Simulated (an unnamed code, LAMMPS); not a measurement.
# Amorphous Si (127 atoms): a short ab initio trajectory, part 2 of 2

Wanted: a short trajectory of amorphous Si (127 atoms) with its pair distributions.

unnamed code; Kohn-Sham DFT, PBE, PAW (set soft_2), plane waves.

The cell: 127 Si. The quench rate of 10 K/ps far exceeds what a furnace or splat quench reaches. The network of bonds at the start is that of the classical potential that made the cell. The Brillouin zone is sampled at Γ only, in a cell whose shortest periodic width is 14 Å.

So far. Step 4 (Dynamics started at 600 K): Over the second half of 176 fs the temperature averages 472 K with swings of 19 K r.m.s. The conserved energy stays within 0.14 meV/atom, peak to peak. The atoms reach a mean square displacement of 0.12 Å² at the end; the farthest move is 1.11 Å. The mean temperature of 472 K lies well off the 600 K of the input: without a thermostat, part of the starting kinetic energy flows into potential energy (about half from a start near a minimum).

## 6. Single point at the last frame

The last frame is solved once more, with the analyses that the dynamics left out.

Contents of input.yaml:

```yaml
crystal:
  lattice:
    - [13.7871, 0.0, 0.0]
    - [0.0, 13.7871, 0.0]
    - [0.0, 0.0, 13.7871]
  atoms:
    - { symbol: Si, position: [0.32426, 0.03758, 0.38372] }
    - { symbol: Si, position: [0.13492, 0.414, 0.74644] }
    - { symbol: Si, position: [0.62117, 0.6582, 0.70603] }
    - { symbol: Si, position: [0.38987, 0.357, 0.12911] }
    - { symbol: Si, position: [0.50828, 0.58461, 0.59787] }
    - { symbol: Si, position: [0.97593, 0.65358, 0.72119] }
    - { symbol: Si, position: [0.53581, 0.83477, 0.34605] }
    - { symbol: Si, position: [0.90639, 0.854, 0.24061] }
    - { symbol: Si, position: [0.37656, 0.02355, 0.94167] }
    - { symbol: Si, position: [0.64024, 0.7408, 0.25462] }
    - { symbol: Si, position: [0.41346, 0.97208, 0.66779] }
    - { symbol: Si, position: [0.74235, 0.74773, 0.62311] }
    - { symbol: Si, position: [0.82513, 0.30138, 0.17523] }
    - { symbol: Si, position: [0.9725, 0.47055, 0.97741] }
    - { symbol: Si, position: [0.58476, 0.9564, 0.46716] }
    - { symbol: Si, position: [0.49253, 0.19141, 0.57326] }
    - { symbol: Si, position: [0.08217, 0.3082, 0.62588] }
    - { symbol: Si, position: [0.92801, 0.6824, 0.1969] }
    - { symbol: Si, position: [0.86761, 0.84332, 0.40225] }
    - { symbol: Si, position: [0.14725, 0.08069, 0.79308] }
    - { symbol: Si, position: [0.44388, 0.4525, 0.84287] }
    - { symbol: Si, position: [0.75786, 0.27052, 0.93929] }
    - { symbol: Si, position: [0.26242, 0.46673, 0.09175] }
    - { symbol: Si, position: [0.35119, 0.85966, 0.14741] }
    - { symbol: Si, position: [0.30158, 0.47882, 0.92334] }
    - { symbol: Si, position: [0.85448, 0.14065, 0.22215] }
    - { symbol: Si, position: [0.90114, 0.20432, 0.741] }
    - { symbol: Si, position: [0.60889, 0.52192, 0.46378] }
    - { symbol: Si, position: [0.86588, 0.0947, 0.47998] }
    - { symbol: Si, position: [0.02146, 0.05856, 0.53518] }
    - { symbol: Si, position: [0.14007, 0.80375, 0.50158] }
    - { symbol: Si, position: [0.20178, 0.88062, 0.22405] }
    [... 89 atom lines left out ...]
    - { symbol: Si, position: [0.35796, 0.59513, 0.3594] }
    - { symbol: Si, position: [0.87989, 0.37085, 0.70633] }
    - { symbol: Si, position: [0.82743, 0.59971, 0.78102] }
    - { symbol: Si, position: [0.05145, 0.14094, 0.95155] }
    - { symbol: Si, position: [0.48142, 0.47589, 0.35358] }
    - { symbol: Si, position: [0.24031, 0.53643, 0.64074] }
kpoints:
  mp_grid: { grid: [1, 1, 1] }
hamiltonian:
  xc: pbe
scf:
  occupations: { method: fermi_dirac, width: 0.025 }
output:
  forces: true
  stress: true
  populations: true
  dos:
    method: { smearing: { sigma: 0.15 } }
    de: 0.1
    projected: { site_lists: { Si: [Si] } }
  eigenvalues: true
  write_density: true
  write_potential: true
  volumetric_format: npy
  elf: true
```

Run with:

```console
$ dft run input.yaml --threads 4 --pin off --max-ram 8192MiB --backend cpu --events-out ev --progress --plain --runs-dir out
```

The job ended after 47 s (4 threads of Arm Neoverse V2, shared host; peak memory 2.9 GiB; 3 min of CPU time).

Read from the output:

* free energy: -80713.7053 eV
* free energy per atom: -635.5410 eV/atom
* SCF cycles: 9
* pressure: -0.6821 GPa
* r.m.s. force component: 0.6608 eV/Å
* longest force: 2.188 eV/Å
* Fermi energy: 6.219 eV
* spacing of highest filled and lowest empty level: 0.1724 eV
* levels partly filled by over 2 per cent: 2
* spilling of the projection: 0.01118

Neighbours are counted within 2.93 Å (Si-Si), the cutoffs taken from the dynamics.

Length of the force by element and coordination:

| element | coordination | atoms | mean length of the force (eV/Å) | spread | least | most |
| --- | --- | --- | --- | --- | --- | --- |
| Si | all | 127 | 1.06 | 0.425 | 0.0293 | 2.19 |
| Si | 3 | 1 | 0.980 | 0 | 0.980 | 0.980 |
| Si | 4 | 123 | 1.06 | 0.416 | 0.0293 | 2.03 |
| Si | 5 | 3 | 1.23 | 0.722 | 0.445 | 2.19 |

The mean of these charges, 0.045 e, is only the charge that the projection spills.

Löwdin charges by element and coordination (they lack the spilled electrons, 0.045 e an atom on average):

| element | coordination | atoms | mean charge (e) | spread | least | most |
| --- | --- | --- | --- | --- | --- | --- |
| Si | all | 127 | 0.0447 | 0.0235 | -0.0503 | 0.107 |
| Si | 3 | 1 | -0.0503 | 0 | -0.0503 | -0.0503 |
| Si | 4 | 123 | 0.0458 | 0.022 | -0.0072 | 0.107 |
| Si | 5 | 3 | 0.0327 | 0.0215 | 0.0142 | 0.0628 |

States in the cell by windows of 1 eV, zero at the Fermi level; the larger projections on atomic orbitals stand beside the total:

| from (eV) | to (eV) | total | Si p | Si s |
| --- | --- | --- | --- | --- |
| -14 | -13 | 0.0 | 0.0 | 0.0 |
| -13 | -12 | 2.2 | 0.1 | 2.1 |
| -12 | -11 | 23.6 | 6.0 | 17.4 |
| -11 | -10 | 29.0 | 8.8 | 20.0 |
| -10 | -9 | 42.2 | 14.0 | 27.9 |
| -9 | -8 | 34.8 | 13.6 | 21.0 |
| -8 | -7 | 28.8 | 13.4 | 15.2 |
| -7 | -6 | 34.4 | 17.8 | 16.3 |
| -6 | -5 | 37.3 | 23.7 | 13.2 |
| -5 | -4 | 46.2 | 38.1 | 7.6 |
| -4 | -3 | 65.4 | 58.9 | 5.9 |
| -3 | -2 | 73.6 | 67.4 | 5.2 |
| -2 | -1 | 64.7 | 59.5 | 3.9 |
| -1 | 0 | 26.0 | 23.3 | 1.9 |
| 0 | 1 | 35.3 | 23.0 | 9.1 |
| 1 | 2 | 68.2 | 43.8 | 15.4 |
| 2 | 3 | 79.7 | 51.5 | 13.7 |

The levels nearest the highest filled one (over half full), pooled over k-points and spins:

| level less the highest filled one (eV) | occupation |
| --- | --- |
| -0.526 | 2 |
| -0.487 | 2 |
| -0.439 | 2 |
| -0.415 | 2 |
| -0.338 | 2 |
| 0 | 1.94 |
| 0.172 | 0.062 |
| 0.312 | 0 |
| 0.430 | 0 |
| 0.462 | 0 |
| 0.481 | 0 |
| 0.587 | 0 |

ELF in the ab plane at fractional z = 0.227, with atoms of Si within 0.2 Å of it. It is the smooth field of the valence electrons, not physical close to the nuclei.

Values, 13 rows by 16 columns, each cell a mean:
```
0.48 0.47 0.86 0.65 0.37 0.21 0.45 0.59 0.47 0.64 0.57 0.56 0.19 0.24 0.73 0.82
0.30 0.31 0.67 0.37 0.71 0.62 0.59 0.57 0.58 0.36 0.30 0.52 0.59 0.77 0.49 0.75
0.24 0.34 0.84 0.68 0.33 0.42 0.31 0.16 0.26 0.39 0.57 0.85 0.66 0.62 0.63 0.79
0.44 0.69 0.59 0.64 0.36 0.19 0.18 0.08 0.31 0.72 0.47 0.62 0.26 0.39 0.66 0.66
0.74 0.72 0.68 0.79 0.54 0.56 0.33 0.07 0.14 0.42 0.41 0.25 0.35 0.80 0.70 0.71
0.62 0.71 0.31 0.52 0.49 0.58 0.22 0.07 0.12 0.07 0.05 0.42 0.47 0.50 0.58 0.27
0.54 0.58 0.31 0.20 0.41 0.19 0.07 0.44 0.71 0.46 0.08 0.21 0.50 0.78 0.66 0.51
0.52 0.54 0.55 0.20 0.12 0.14 0.24 0.57 0.50 0.67 0.43 0.16 0.22 0.67 0.61 0.77
0.20 0.44 0.61 0.66 0.56 0.64 0.50 0.29 0.45 0.78 0.62 0.78 0.65 0.80 0.80 0.36
0.04 0.19 0.27 0.50 0.56 0.45 0.45 0.08 0.28 0.73 0.59 0.62 0.59 0.64 0.47 0.09
0.09 0.29 0.25 0.45 0.74 0.54 0.40 0.45 0.64 0.70 0.52 0.21 0.47 0.54 0.54 0.23
0.42 0.49 0.56 0.49 0.17 0.36 0.55 0.55 0.64 0.37 0.51 0.54 0.87 0.54 0.67 0.50
0.86 0.61 0.61 0.48 0.07 0.26 0.52 0.78 0.54 0.27 0.76 0.79 0.49 0.36 0.70 0.59
```
Columns run along a (13.8 Å), rows up along b (13.8 Å). Atoms in or near the plane, at fractional coordinates: Si at (0.91, 0.85), Si at (0.85, 0.14), Si at (0.20, 0.88), Si at (0.05, 0.46), Si at (0.50, 0.93), Si at (0.43, 0.08), Si at (0.12, 0.06), Si at (0.81, 0.56).

Valence density in the ab plane at fractional z = 0.227, with atoms of Si within 0.2 Å of it. It is the smooth field of the valence electrons, not physical close to the nuclei.

Ten even steps from '0' (0.02 e/Å³) to '9' (0.60 e/Å³), each cell a mean:
```
432345543210001246765544455532100124665
210124665442211245423654333321111246764
100024421465433345555542222333345654664
100014654554433222344322123454567842353
100024676422221110111223456776555566753
101135665311011000001245447864222346753
323466555321110000001246545531111246665
766899767653321100000124543211112464368
876676556764553100000001111112245787678
455543224533553100000000000124445775333
345531112445532100000000000124412553111
456642101222210000122211000013456753222
632343100000000001356542100001235654445
743464210000000013565554210000013555567
444554321111111223454565421101124676544
111233332233444322223457654433346875311
000012233455577421001246434654555653100
000001123564245310000247755543445542100
000001112467653210001356753211246653100
000111222344432222223344432112355555310
012344432221123445544333322234674135421
234545642100124522553212234456786567532
678512442000013434653111246765443456655
777655542000012368974222357753211124555
```
Columns run along a (13.8 Å), rows up along b (13.8 Å). Atoms in or near the plane, at fractional coordinates: Si at (0.91, 0.85), Si at (0.85, 0.14), Si at (0.20, 0.88), Si at (0.05, 0.46), Si at (0.50, 0.93), Si at (0.43, 0.08), Si at (0.12, 0.06), Si at (0.81, 0.56).

Löwdin charges run from -0.05 to +0.11 e, about a mean that is the spilled charge alone. Within 0.4 eV of the Fermi level the largest share is Si p (78 % of the projected weight).

Local excerpt of 8 atoms (numbers count through the whole input) about Si37, whose charge lies farthest from its element's mean; x, y, z are measured from there.

| atom | x | y | z | distance (Å) | bonds | Löwdin charge (e) | Fx | Fy | Fz (eV/Å) |
| --- | --- | --- | --- | --- | --- | --- | --- | --- | --- |
| Si37 | 0.00 | 0.00 | 0.00 | 0.00 | 3 | -0.05 | 0.82 | -0.50 | -0.17 |
| Si24 | -0.43 | 2.20 | 0.58 | 2.31 | 4 | 0.02 | 0.88 | 0.07 | 0.81 |
| Si118 | -1.38 | -1.37 | 1.38 | 2.39 | 4 | 0.03 | 1.07 | -0.20 | -0.34 |
| Si86 | 2.44 | -0.05 | -0.07 | 2.45 | 4 | 0.06 | -1.29 | 0.86 | 0.67 |
| Si82 | -1.01 | 2.48 | -1.55 | 3.09 | 4 | 0.11 | 0.59 | 0.03 | -1.59 |
| Si76 | -0.03 | 0.79 | -3.07 | 3.17 | 4 | 0.03 | -1.40 | -0.37 | -0.39 |
| Si93 | -3.01 | 0.22 | 1.12 | 3.22 | 4 | 0.09 | 0.26 | 0.49 | -0.77 |
| Si58 | -1.95 | -0.75 | -2.92 | 3.59 | 4 | 0.06 | 0.65 | -0.69 | -0.82 |

The column of bonds counts only the pairs Si-Si within 2.93 Å; other neighbours, such as metal atoms beside each other in a compound, aren't counted, and periodic images can show an atom twice.

## 7. Results

```json
{
  "mean temperature, second half": "472.3 K",
  "temperature swing, second half": "18.87 K",
  "mean pressure, second half": "-0.4979 GPa",
  "slope of the conserved energy against time, by least squares": "0.0692 meV/atom/ps",
  "free energy per atom": "-635.5410 eV/atom",
  "pressure": "-0.6821 GPa",
  "r.m.s. force component": "0.6608 eV/Å",
  "spacing of highest filled and lowest empty level": "0.1724 eV",
  "wall time of the 3 DFT runs": "24 min"
}
```

**Reading.** Over the second half of 176 fs the temperature averages 472 K with swings of 19 K r.m.s. The conserved energy stays within 0.14 meV/atom, peak to peak. The mean temperature of 472 K lies well off the 600 K of the input: without a thermostat, part of the starting kinetic energy flows into potential energy (about half from a start near a minimum). The count of bonds goes from 257 in the first frame to 255 in the last, by one set of cutoffs: 3 pairs passed out of them and 1 came within. The run spans 0.18 ps, too short for its means to be equilibrium values. With the cutoffs above, 97 % of Si atoms have 4 bonded neighbours. The highest filled and lowest empty levels lie 0.172 eV apart (at Γ alone), but 2 levels are partly filled, by over 2 %, under the smearing.

**Limits.** The network of bonds at the start is that of the classical potential that made the cell; in DFT 3 of its 257 bonded pairs passed out of the cutoffs and 1 came within them. The pressure of a single frame lacks the kinetic term, about 0.32 GPa here.

Calculation beside experiment:

| quantity | measured | this cell | difference | method of the measurement |
| --- | --- | --- | --- | --- |
| number of Si about Si | 3.9 | 4.02 | +3.0 % | X-ray diffraction |

The cell differs from the measured neighbour counts by up to 3.0 %. The network comes from the model that made the cell; in DFT 3 of its 257 bonded pairs passed out of the cutoffs and 1 came within them. Our coordination numbers hang on a cutoff, and experiments count neighbours in their own ways.

[Logs are printed without paths, hosts, clocks, repeated set-up lines and the standing remarks that a program may print on its own settings, such as how far it seeks lower states.]

[Hosts, paths, dates, database ids (printed as entryN), source tags and the programs' standing remarks are cut or masked in the printed files.]
